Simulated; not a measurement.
**How many bands does the GW gap of VBiO4 (I4_1/a) need?**

Wanted: a G0W0 gap for VBiO4 (I4_1/a) that is converged in bands and cutoff, or an estimate of the limit.

Method: G0W0 on PBE, plane waves, PAW; PAW set soft_1.

### 1. Starting point

Symmetry: I4_1/a, No. 88, tetragonal system. The conventional cell has a = 5.122 Å, b = 5.122 Å, c = 11.592 Å, α = 90.00°, β = 90.00°, γ = 90.00°. Nearest to V lie 4 O at 1.73 Å. Nearest to Bi lie 8 O at 2.42 to 2.47 Å. Nearest to O lie 1 V at 1.73 Å and 2 Bi at 2.42 to 2.47 Å. Farther neighbours and most contacts between anions are not listed.

The cell and positions are those that the Materials Project relaxed with its own functionals (PBE, PBE+U or r2SCAN), kept fixed. Spin-orbit coupling is left out unless a step names it.

### 2. 137 empty bands, screening to 54 eV

Now the one-shot GW correction: screening in the RPA, then the self-energy of the levels asked for. This step takes PAW set soft_1 files.

The input, input.yaml:

```yaml
crystal:
  lattice:
    - [-2.56105292, 2.56105292, 5.7960647]
    - [2.56105292, -2.56105292, 5.7960647]
    - [2.56105292, 2.56105292, -5.7960647]
  atoms:
    - { symbol: V, position: [0.5, 0.5, 0.0] }
    - { symbol: V, position: [0.25, 0.75, 0.5] }
    - { symbol: Bi, position: [0.0, 0.0, 0.0] }
    - { symbol: Bi, position: [0.75, 0.25, 0.5] }
    - { symbol: O, position: [0.17085109, 0.56190276, 0.89100626] }
    - { symbol: O, position: [0.31190276, 0.9208965, 0.89105167] }
    - { symbol: O, position: [0.02984483, 0.42085109, 0.10894833] }
    - { symbol: O, position: [0.6708965, 0.27984483, 0.10899374] }
    - { symbol: O, position: [0.0791035, 0.97015517, 0.39100626] }
    - { symbol: O, position: [0.72015517, 0.82914891, 0.39105167] }
    - { symbol: O, position: [0.57914891, 0.68809724, 0.60899374] }
    - { symbol: O, position: [0.43809724, 0.3291035, 0.60894833] }
kpoints:
  mp_grid: { grid: [4, 4, 4] }
hamiltonian:
  xc: pbe
  pseudopotentials: { kind: paw, paw: { folder: soft_1 } }
scf:
  occupations: { method: fixed }
gw:
  n_empty_bands: 137
  ecut_chi: 54
  qp_bands: [v4, c4]
  qp_kpoints: band_edges
  screening: { model: contour_deformation }
```

Run with:

```bash
dft run input.yaml --threads 2 --pin off --max-ram 92160MiB --backend cuda --events-out ev --progress --plain --runs-dir out --devices 1 --max-vram 13GiB
```

Numbers of over 12 decimals in the logs are rounded to 6 here.

Log:

```text
GPUs: using 1 of 1 available (devices: 1).
Engine: dft, x86_64-unknown-linux-gnu
Pseudopotentials: kind: paw
Pseudopotential: V, paw, valence charge 13, recommended cutoff 420 eV (normal), soft_1/V.paw
Pseudopotential: Bi, paw, valence charge 15, recommended cutoff 420 eV (normal), soft_1/Bi.paw
Pseudopotential: O, paw, valence charge 6, recommended cutoff 420 eV (normal), soft_1/O.paw
Functional definition: PBE
  parameter kappa = 0.804
  parameter beta = 0.066725
  exchange = pbe_x(kappa = kappa, mu = beta*pi^2/3)
  correlation = pbe_c(beta = beta)
device memory: the entry about to start is reckoned to put 3.0 GiB on a device that reports 52.1 GiB free (of which the cap on the GPU budget leaves the run 13.0 GiB)
GPU FFT provider: cuFFT
GPU libraries: cuBLAS 13.8.2, cuFFT 12.4.0, cuSOLVER 12.3.4
Crystal: 12 atoms, lattice volume = 152.065 Å³
Basis set: ecut = 420 eV, 2995 PW (Γ)
Bands: 64, of which v1, the nominal top of the filled ones, is band 52 counted from 1 (51 counted from 0)
Symmetry: 8 space group operations
Space group: I41/a (ITA 88), of the structure as read, at distance tolerance 5.3e-5 Å
k-points: 14 of 64
Non-local potential: V, projectors of the file, l = 0: 3, l = 1: 2, l = 2: 3, l = 3: 1
Non-local potential: Bi, projectors of the file, l = 0: 2, l = 1: 2, l = 2: 2, l = 3: 1
Non-local potential: O, projectors of the file, l = 0: 2, l = 1: 2, l = 2: 1
PAW form: soft (Blöchl's): semilocal exchange-correlation on the pseudo side does not see the compensation charge
PAW one-centre angular grid: V, 590 points (default); XC on 64 Gauss nodes
PAW one-centre angular grid: Bi, 590 points (default); XC on 64 Gauss nodes
PAW one-centre angular grid: O, 110 points (default); XC on 64 Gauss nodes
Initial density: superposition of atomic densities (chi_scale 0.1, normalization cell, long waves kept (reshape's long-wave potential 0.01 eV rms))
Initial wavefunctions: pseudopotential atomic-orbital guess
GPU buffer pool allocated for 110592 grid points (all kernels)
GPU transforms: local potential and band sums: pruned to the plane-wave sphere, on 45×45×45
Functional: x = pbe(κ = 0.804, μ = 0.219515), c = pbe(β = 0.066725)
SCF iter   1: F=—  HF=-35169.242722 eV  |F-HF|=—  |Δ(HF+E_count)|=         —  Δρ=7.90e-2  dr2=1.66e1  ethr=3.10e-3  ⟨swp⟩=4.0  Hψ=2631  notcnv=0  defer=110
preconditioner: auto → Resta (q_TF=auto, 2.561 Å⁻¹)  ε∞=5.5  [insulator: Δε(μ)=1.398 eV  Ē_g=13.342 eV  n_scr=36 (ndim 8)  ℏωp=28.2 eV  f_vac=0.000  ε∞_Penn≈5.5]
SCF iter   2: F=—  HF=-35167.738403 eV  |F-HF|=—  |Δ(HF+E_count)|=    1.50e0  Δρ=7.33e-2  dr2=8.02e0  ethr=3.10e-3  ⟨swp⟩=3.0  Hψ=2186  notcnv=0  defer=122
SCF iter   3: F=—  HF=-35166.701474 eV  |F-HF|=—  |Δ(HF+E_count)|=    1.04e0  Δρ=3.51e-2  dr2=2.36e0  ethr=3.10e-3  ⟨swp⟩=2.8  Hψ=1697  notcnv=0  defer=125
SCF iter   4: F=—  HF=-35166.499087 eV  |F-HF|=—  |Δ(HF+E_count)|=   2.02e-1  Δρ=1.47e-2  dr2=4.10e-1  ethr=2.27e-3  ⟨swp⟩=2.0  Hψ=1052  notcnv=0  defer=136
SCF iter   5: F=—  HF=-35166.488908 eV  |F-HF|=—  |Δ(HF+E_count)|=   1.02e-2  Δρ=4.23e-3  dr2=2.98e-2  ethr=3.94e-4  ⟨swp⟩=2.0  Hψ=1136  notcnv=0  defer=138
SCF iter   6: F=—  HF=-35166.497843 eV  |F-HF|=—  |Δ(HF+E_count)|=   8.93e-3  Δρ=7.49e-4  dr2=1.18e-3  ethr=2.87e-5  ⟨swp⟩=2.0  Hψ=1161  notcnv=0  defer=140
SCF iter   7: F=—  HF=-35166.499102 eV  |F-HF|=—  |Δ(HF+E_count)|=   1.26e-3  Δρ=2.31e-4  dr2=1.13e-4  ethr=1.14e-6  ⟨swp⟩=2.0  Hψ=1267  notcnv=0  defer=139
SCF iter   8: F=—  HF=-35166.499149 eV  |F-HF|=—  |Δ(HF+E_count)|=   4.67e-5  Δρ=7.53e-5  dr2=1.08e-5  ethr=1.08e-7  ⟨swp⟩=2.0  Hψ=1155  notcnv=0  defer=100
SCF iter   9: F=—  HF=-35166.499152 eV  |F-HF|=—  |Δ(HF+E_count)|=   3.15e-6  Δρ=1.63e-5  dr2=4.92e-7  ethr=1.03e-8  ⟨swp⟩=2.1  Hψ=1126  notcnv=0  defer=95
SCF iter  10: F=-35166.499152 eV  HF=-35166.499152 eV  |F-HF|=1.86e-8  |Δ(HF+E_count)|=   2.33e-7  Δρ=4.03e-6  dr2=2.95e-8  ethr=9.62e-11  ⟨swp⟩=9.2  Hψ=3044  notcnv=0
SCF 1 converged in 10 iterations: F = -35166.499152 eV  dr2 = 2.95e-8
  greatest PAW one-centre occupation: 1.000 electrons in one spin orbital (limit 2), on the V atom at site 1 (counted from 0), in its partial waves of l = 0
device memory: the entry about to start is reckoned to put 3.6 GiB (of the 3.7 GiB reckoned in all, the device holds 0.1 GiB already) on a device that reports 52.0 GiB free (of which the cap on the GPU budget leaves the run 12.9 GiB)
NSCF: frozen V_eff on 14 k-points
the band table was solved once the SCF had ended and its energy, with any forces and stress, was formed, with the checks that follow a solve (3266 applications of the Hamiltonian). They found nothing against the state; the energy, forces and stress were not computed again (output.eigenvalues in the input reference)
device memory: the entry about to start is reckoned to put 2.8 GiB on a device that reports 52.0 GiB free (of which the cap on the GPU budget leaves the run 13.0 GiB)
NSCF: frozen V_eff on 14 k-points
G₀W₀ screening: q 1/14
[... further progress lines ...]
device memory: the entry about to start is reckoned to put 1.3 GiB on a device that reports 38.4 GiB free (of which the cap on the GPU budget leaves the run 13.0 GiB)
NSCF: frozen V_eff on 1 k-points
[...]
bands read: the sum over 189 bands ends inside a degenerate multiplet in 3 slots, whose members it reads at an even weight; the widest, k=2: bands 189 to 190 (counted from 1) at 1/2 each
  gw.qp_kpoints: band_edges: 14 of 14 stored k-points solved, in 1 pass; an edge of the gap read off the rows below is read off those points alone
  `?` marks the rows in doubt; gw_qp.tsv's column doubts and the gw_qp event give each row's grounds
    ik  band        ε_KS         Σx   Σc(E_QP)       V_xc       Z   E_QP_lin       E_QP  E_QP is
     0    49      7.8973   -23.7982     3.6083   -20.3640  0.7303     8.0708     8.0714  root
     0    50      8.1675   -25.6311     5.0651   -20.5799  0.7169     8.1814     8.1814  root
     0    51      8.1675   -25.6311     5.0651   -20.5799  0.7169     8.1814     8.1814  root
     0    52      8.3826   -25.8368     4.6053   -21.3616  0.7288     8.5123     8.5126  root
     0    53     11.2350   -15.9519    -5.4209   -23.0568  0.7274    12.9963    12.9189  root
     0    54     11.6956   -16.6054    -5.4305   -23.7569  0.7220    13.5070    13.4165  root
     0    55     11.9455   -17.2094    -5.9528   -24.8968  0.6932    13.8176    13.6801  root ?
     0    56     12.2137   -17.4396    -5.8089   -24.9346  0.6922    14.0269    13.8997  root ?
     1    49      7.7335   -25.2343     5.0781   -20.1320  0.7111     7.7094     7.7094  root
     1    50      7.8526   -25.5543     5.1577   -20.3896  0.7124     7.8457     7.8457  root
     1    51      8.2473   -25.8204     5.0186   -20.8574  0.7186     8.3027     8.3028  root
     1    52      8.7475   -24.1864     3.3952   -21.0594  0.7436     9.0145     9.0156  root
     1    53     11.4027   -15.8116    -5.3796   -22.8357  0.7290    13.1239    13.0472  root
     1    54     11.4819   -16.6560    -5.3465   -23.6584  0.7168    13.2262    13.1379  root
     1    55     11.5959   -16.0297    -5.4256   -23.0953  0.7188    13.3214    13.2359  root
     1    56     11.9156   -16.9741    -5.6644   -24.3645  0.7059    13.7562    13.6416  root ?
     2    49      7.9235   -25.4550     5.0766   -20.3864  0.7132     7.9315     7.9315  root
     2    50      7.9235   -25.4550     5.0766   -20.3864  0.7132     7.9315     7.9315  root
     2    51      8.5614   -24.5297     3.6950   -21.0282  0.7443     8.7542     8.7548  root
     2    52      8.5614   -24.5297     3.6950   -21.0282  0.7443     8.7542     8.7548  root
     2    53     11.6199   -16.7281    -5.6578   -24.0805  0.7063    13.4237    13.3144  root ?
     2    54     11.6199   -16.7281    -5.6578   -24.0805  0.7063    13.4237    13.3144  root ?
     2    55     11.8655   -16.1130    -5.4308   -23.2094  0.7218    13.6182    13.5311  root
     2    56     11.8655   -16.1130    -5.4308   -23.2094  0.7218    13.6182    13.5311  root
     3    49      8.0169   -25.6115     4.8113   -20.8756  0.7203     8.0923     8.0924  root
     3    50      8.0381   -25.2222     4.8526   -20.3879  0.7200     8.0564     8.0564  root
     3    51      8.1240   -25.5843     4.8950   -20.7448  0.7173     8.1795     8.1796  root
     3    52      8.4390   -24.3165     3.6562   -20.8819  0.7361     8.6597     8.6605  root
     3    53     11.2727   -15.9107    -5.4281   -23.0017  0.7281    13.0125    12.9356  root
[...]
3    55     11.7479   -16.7709    -5.6469   -24.1117  0.7055    13.5514    13.4418  root ?
     3    56     11.8887   -16.8824    -5.4820   -24.0477  0.7105    13.6748    13.5720  root ?
[...]
4    56     11.8595   -16.8502    -5.7208   -24.2983  0.7056    13.6989    13.5867  root ?
[...]
5    55     11.8467   -16.8088    -5.6333   -24.1723  0.7095    13.6831    13.5770  root ?
[...]
6    56     11.8583   -16.9912    -5.6922   -24.4313  0.7074    13.7170    13.6062  root ?
[...]
7    55     11.7816   -16.6888    -5.7554   -24.1458  0.7055    13.5944    13.4831  root ?
     7    56     12.0222   -17.0595    -5.6714   -24.4635  0.7049    13.8700    13.7549  root ?
[...]
8    53     11.6106   -16.6864    -5.6685   -24.0485  0.7069    13.4130    13.3041  root ?
     8    54     11.6106   -16.6864    -5.6685   -24.0485  0.7069    13.4130    13.3041  root ?
[...]
9    54     11.7364   -16.8744    -5.6763   -24.2799  0.7100    13.5764    13.4657  root ?
     9    55     11.8455   -17.0179    -5.9225   -24.6788  0.6981    13.7112    13.5839  root ?
     9    56     12.2106   -17.3808    -5.8867   -25.0006  0.6946    14.0761    13.9438  root ?
[...]
10    55     11.7488   -16.6213    -5.6638   -24.0036  0.7118    13.5703    13.4673  root ?
    10    56     12.0122   -17.0528    -5.7553   -24.5507  0.7041    13.8715    13.7548  root ?
[...]
11    56     11.8809   -16.9968    -5.6111   -24.3420  0.7081    13.7240    13.6149  root ?
[...]
12    51      8.2853   -25.1437     4.2975   -20.9945  0.7278     8.4332     8.4336  root
    12    52      8.3791   -24.9922     4.0388   -21.1321  0.7356     8.5573     8.5578  root
    12    53     11.3058   -16.1981    -5.3696   -23.2174  0.7197    13.0392    12.9554  root
    12    54     11.6983   -16.8465    -5.7284   -24.2806  0.7047    13.5153    13.4040  root ?
    12    55     11.9007   -16.9267    -5.8520   -24.5381  0.7043    13.7776    13.6601  root ?
    12    56     11.9285   -16.1329    -5.4212   -23.1987  0.7224    13.6587    13.5732  root
    13    49      7.8879   -25.1066     4.3607   -20.8845  0.7234     8.0261     8.0265  root
    13    50      7.8879   -25.1066     4.3607   -20.8845  0.7234     8.0261     8.0265  root
    13    51      8.1049   -25.6322     5.0293   -20.6261  0.7152     8.1281     8.1281  root
    13    52      8.1049   -25.6322     5.0293   -20.6261  0.7152     8.1281     8.1281  root
    13    53     11.7739   -17.0069    -5.8059   -24.5359  0.7022    13.6197    13.4970  root ?
    13    54     11.7739   -17.0069    -5.8059   -24.5359  0.7022    13.6197    13.4970  root ?
    13    55     11.8534   -16.8140    -5.7138   -24.2603  0.7090    13.6937    13.5859  root ?
    13    56     11.8534   -16.8140    -5.7138   -24.2603  0.7090    13.6937    13.5859  root ?
[key lines of the parts left out:]
SCF converged after 10 iterations
Free energy (F): -35166.499152 eV
Fermi energy:    8.798492 eV
```

Elapsed: 24 s, on 1 × NVIDIA H100 80GB HBM3 (shared by 6 runs) with 2 threads of AMD EPYC 7R13 (Zen 3), shared host; peak memory 1.3 GiB.

The column dr2 measures how far the density is from self-consistency, as an energy; F and HF (Harris–Foulkes) agree once it is small.

This step gave:

```
bands summed                                 : 189
RPA ε∞ on this mesh (eigenvalues)            : 6.167, 7.385, 7.385
plane waves in the screening matrix          : 131
q-points in the mesh                         : 64
G0W0 gap on the mesh                         : 3.622 eV
k of the valence top                         : 0.25, -0.25, 0.25
k of the conduction bottom                   : 0, -0.5, 0
starting gap on the mesh                     : 2.217 eV
Z at the valence top                         : 0.7450
Z at the conduction bottom                   : 0.7255
least direct G0W0 gap on the computed points : 3.623 eV
```

The gap on the mesh goes from 2.22 eV to 3.62 eV, a correction of +1.41 eV. Between the two edge states, bare exchange in place of the xc potential would open the gap by 10.42 eV, and correlation takes back 9.03 eV.

### 3. 387 empty bands, screening to 108 eV

Another rung: the empty bands reach about as high as the screening cutoff, so the two stay in balance.

Changes to input.yaml since step 2:

```diff
@@ -26,4 +26,4 @@
 gw:
-  n_empty_bands: 137
-  ecut_chi: 54
+  n_empty_bands: 387
+  ecut_chi: 108
   qp_bands: [v4, c4]
```

Log:

```text
GPUs: using 1 of 1 available (devices: 1).
[...]
GPU FFT provider: cuFFT
GPU libraries: cuBLAS 13.8.2, cuFFT 12.4.0, cuSOLVER 12.3.4
Crystal: 12 atoms, lattice volume = 152.065 Å³
Basis set: ecut = 420 eV, 2995 PW (Γ)
Bands: 64, of which v1, the nominal top of the filled ones, is band 52 counted from 1 (51 counted from 0)
Symmetry: 8 space group operations
[...]
k-points: 14 of 64
[...]
GPU buffer pool allocated for 110592 grid points (all kernels)
[...]
SCF iter   1: F=—  HF=-35169.242722 eV  |F-HF|=—  |Δ(HF+E_count)|=         —  Δρ=7.90e-2  dr2=1.66e1  ethr=3.10e-3  ⟨swp⟩=4.0  Hψ=2631  notcnv=0  defer=110
[...]
SCF iter  10: F=-35166.499152 eV  HF=-35166.499152 eV  |F-HF|=1.86e-8  |Δ(HF+E_count)|=   2.33e-7  Δρ=4.03e-6  dr2=2.95e-8  ethr=9.62e-11  ⟨swp⟩=9.2  Hψ=3044  notcnv=0
SCF 1 converged in 10 iterations: F = -35166.499152 eV  dr2 = 2.95e-8
[...]
NSCF: frozen V_eff on 14 k-points
[...]
G₀W₀ screening: q 1/14
[... further progress lines ...]
[...]
SCF converged after 10 iterations
Free energy (F): -35166.499152 eV
[...]
Internal energy: -35166.499152 eV  (E = F + TS)
E sigma→0 (E₀):  -35166.499152 eV
Fermi energy:    8.798492 eV
[...]
--- Band table (eV; the first three rows and the last of 14) ---
  k-point 0: bands = [... 48 lower, 7.8973, 8.1675, 8.1675, 8.3826, 11.2350, 11.6956, 11.9455, 12.2137, ... 8 higher]
  k-point 1: bands = [... 48 lower, 7.7335, 7.8526, 8.2473, 8.7475, 11.4027, 11.4819, 11.5959, 11.9156, ... 8 higher]
  k-point 2: bands = [... 48 lower, 7.9235, 7.9235, 8.5614, 8.5614, 11.6199, 11.6199, 11.8655, 11.8655, ... 8 higher]
  k-point 13: bands = [... 48 lower, 7.8879, 7.8879, 8.1049, 8.1049, 11.7739, 11.7739, 11.8534, 11.8534, ... 8 higher]
[...]
0    49      7.8973   -23.7982     3.3223   -20.3640  0.7235     7.7851     7.7854  root
     0    50      8.1675   -25.6311     4.8488   -20.5799  0.7090     7.9642     7.9651  root
     0    51      8.1675   -25.6311     4.8488   -20.5799  0.7090     7.9642     7.9651  root
     0    52      8.3826   -25.8368     4.3503   -21.3616  0.7211     8.2574     8.2577  root
     0    53     11.2350   -15.9519    -5.8536   -23.0568  0.7212    12.5224    12.4863  root
     0    54     11.6956   -16.6054    -5.8619   -23.7569  0.7152    13.0273    12.9852  root
     0    55     11.9455   -17.2094    -6.3735   -24.8968  0.6841    13.3265    13.2594  root
     0    56     12.2137   -17.4396    -6.2500   -24.9346  0.6829    13.5311    13.4587  root
[...]
13    53     11.7739   -17.0069    -6.2303   -24.5359  0.6937    13.1296    13.0726  root
    13    54     11.7739   -17.0069    -6.2303   -24.5359  0.6937    13.1296    13.0726  root
    13    55     11.8534   -16.8140    -6.1328   -24.2603  0.7019    13.2183    13.1669  root
    13    56     11.8534   -16.8140    -6.1328   -24.2603  0.7019    13.2183    13.1669  root
```

The job ended after 55 s (1 × NVIDIA H100 80GB HBM3 (shared by 6 runs) with 2 threads; peak memory 1.8 GiB; 89 s of CPU time).

Numbers from this step:

| Quantity | Value |
| --- | --- |
| bands summed | 439 |
| RPA ε∞ on this mesh (eigenvalues) | 6.094, 7.300, 7.300 |
| plane waves in the screening matrix | 405 |
| q-points in the mesh | 64 |
| G0W0 gap on the mesh | 3.492 eV |
| k of the valence top | 0, 0.25, 0.25 |
| k of the conduction bottom | 0, -0.5, 0 |
| starting gap on the mesh | 2.217 eV |
| Z at the valence top | 0.7366 |
| Z at the conduction bottom | 0.7183 |
| least direct G0W0 gap on the computed points | 3.493 eV |

Against the run with 4×4×4 mesh, 137 empty bands, screening to 54 eV, PAW set soft_1 files, the gap moves by −0.13 eV.

### 4. 833 empty bands, screening to 180 eV

Changes to input.yaml since step 3:

```diff
@@ -26,4 +26,4 @@
 gw:
-  n_empty_bands: 387
-  ecut_chi: 108
+  n_empty_bands: 833
+  ecut_chi: 180.0
   qp_bands: [v4, c4]
```

Log:

```text
GPUs: using 1 of 1 available (devices: 1).
[...]
GPU FFT provider: cuFFT
GPU libraries: cuBLAS 13.8.2, cuFFT 12.4.0, cuSOLVER 12.3.4
Crystal: 12 atoms, lattice volume = 152.065 Å³
Basis set: ecut = 420 eV, 2995 PW (Γ)
Bands: 64, of which v1, the nominal top of the filled ones, is band 52 counted from 1 (51 counted from 0)
Symmetry: 8 space group operations
[...]
k-points: 14 of 64
[...]
0    56     12.2137   -17.4396    -6.4949   -24.9346  0.6773    13.2563    13.2138  root
[...]
13    53     11.7739   -17.0069    -6.4628   -24.5359  0.6885    12.8756    12.8400  root
    13    54     11.7739   -17.0069    -6.4628   -24.5359  0.6885    12.8756    12.8400  root
    13    55     11.8534   -16.8140    -6.3635   -24.2603  0.6973    12.9686    12.9363  root
    13    56     11.8534   -16.8140    -6.3635   -24.2603  0.6973    12.9686    12.9363  root
[key lines of the parts left out:]
SCF converged after 10 iterations
Free energy (F): -35166.499152 eV
Fermi energy:    8.798492 eV
```

The job ended after 4.4 min (1 × NVIDIA H100 80GB HBM3 (shared by 6 runs) with 2 threads; peak memory 3.4 GiB).

Numbers from this step:

| Quantity | Value |
| --- | --- |
| bands summed | 885 |
| RPA ε∞ on this mesh (eigenvalues) | 6.049, 7.249, 7.249 |
| plane waves in the screening matrix | 841 |
| G0W0 gap on the mesh | 3.557 eV |
| k of the valence top | 0, 0.25, 0.25 |
| k of the conduction bottom | 0, -0.5, 0 |
| starting gap on the mesh | 2.217 eV |
| least direct G0W0 gap on the computed points | 3.559 eV |

Against the run with 4×4×4 mesh, 387 empty bands, screening to 108 eV, PAW set soft_1 files, the gap moves by +0.06 eV.

(Part 1 of 2 ends here.)

[Paths, hosts, dates, memory and timing lines, banners, echoed tables and standing remarks are left out of the program output.]

[Logs are printed without paths, hosts, clocks, repeated set-up lines and the standing remarks that a program may print on its own settings, such as how far it seeks lower states.]

[Runs of the session that timed out or met a known fault of the program may be left out.]

[Cells called generated may have been cut or substituted from an entry of the Crystallography Open Database or the Materials Project.]

[Hosts, paths, dates, database ids (printed as entryN), source tags and the programs' standing remarks are cut or masked in the printed files.]
